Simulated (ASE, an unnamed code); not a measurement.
## Cu/Rh superlattice along [001] (64 atoms): a reference run and its variants

The cell holds 64 atoms: 32 Cu and 32 Rh. Cell: a = 10.757 Å, b = 10.757 Å, c = 7.293 Å, α = 90.0°, β = 90.0°, γ = 90.0°. It derives from Cu and Rh. Fcc lattice with in-plane constant 3.803 Å; 1 period of Cu and 1 of Rh along [001], 4 x 4 in-plane cells; the two parts stretched along z by 0.9177 and 1.0; not relaxed, displaced by a Gaussian of 0.02 Å. Regions: Cu, 32 atoms (32 Cu); Rh, 32 atoms (32 Rh).

Geometry: as in the input.

Reference run: Kohn-Sham DFT, PBE, PAW (set soft_2), plane waves (unnamed code), cutoff 420 eV, k-mesh 2×2×3, fermi-dirac smearing of 0.1 eV.

| Item | Value |
| --- | --- |
| r.m.s. force component | 0.4057 eV/Å |
| pressure | 0.4909 GPa |
| spacing of highest filled and lowest empty level | 0.0112 eV |
| SCF cycles | 10 |
| time | 8.4 min on 4 threads of Arm Neoverse V2, shared host |

Variants, in no order:
A. support functions low
B. cutoff 300 eV
C. functional RPBE
D. Γ point alone

**Question.** Rank the variants by how far their forces lie from the reference's, least first.

A, C, B, D.

```
                 variant  Δ force, r.m.s. (meV/Å)  share of r.m.s. force (%)
A. support functions low                     2.11                      0.519
      C. functional RPBE                     13.6                       3.35
        B. cutoff 300 eV                     31.5                       7.76
        D. Γ point alone                     74.2                       18.3
```

[Logs are printed without paths, hosts, clocks, repeated set-up lines and the standing remarks that a program may print on its own settings, such as how far it seeks lower states.]

[Hosts, paths, dates, database ids (printed as entryN), source tags and the programs' standing remarks are cut or masked in the printed files.]
